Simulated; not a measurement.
# A thicker film of BaF2 (110) from two thinner ones

In a field along its normal an insulating film takes a dipole p. Written as a length, p/(ε₀AE), it should grow by 1 − 1/ε for each ångström added.

How it was computed: unnamed code, plane waves with PAW datasets (the program's set soft_2), LDA; fluorite films relaxed at a bulk in-plane lattice constant near the measured one, then held in weak fields of both signs with a dipole correction (A is the cell's area, E the outer field).

| run | distance between the outer atoms (Å) | p/(ε₀AE) (Å) |
| --- | --- | --- |
| 4 units | 6.095 | 5.125 |
| 6 units | 10.254 | 7.596 |
| 9 units | 16.505 | ? |

Q: Estimate the withheld value from the rows shown.

Two rows fix a line: slope = (7.596 − 5.125) / (10.254 − 6.095) = 0.5941, intercept 1.5040. That slope means ε = 1/(1 − 0.5941) = 2.46. At 16.505 it gives 0.5941 × 16.505 + 1.5040 = 11.310 Å, beyond the rows fitted. Rounding of the rows alone allows about ±0.003 Å there; two rows can't show whether the line holds.

The run itself gives 11.292 Å: a miss of −0.018 Å, or 0.2 % of the value. The length is met to within 1 %, though ε is more sensitive than the length: the two thickest films give ε = 2.45.

**Limits.** This is the electronic response alone. A unit is one step of the cut along the normal (a plane, a pair of planes or a cell), and the layers relax along it, away from their bulk spacing where the functional's lattice constant differs from the one held.

Wall times in the study that this comes from, which may hold more runs than are used here (LDA, BaF2, k-mesh 6×4×1, cutoff 420 eV), all on 4 threads of Arm Neoverse V1, shared host:

| run | atoms | runs | wall time |
| --- | --- | --- | --- |
| relaxation of atoms | 12 | 3 | 36 to 82 s each |
| SCF | 12 | 2 | 19 s each |
| relaxation of atoms | 18 | 1 | 3 min |
| SCF | 18 | 2 | 41 s each |
| relaxation of atoms and DOS | 27 | 1 | 8.1 min |
| SCF | 27 | 2 | 93 to 94 s each |
| relaxation of atoms | 27 | 2 | 3 to 3.1 min each |
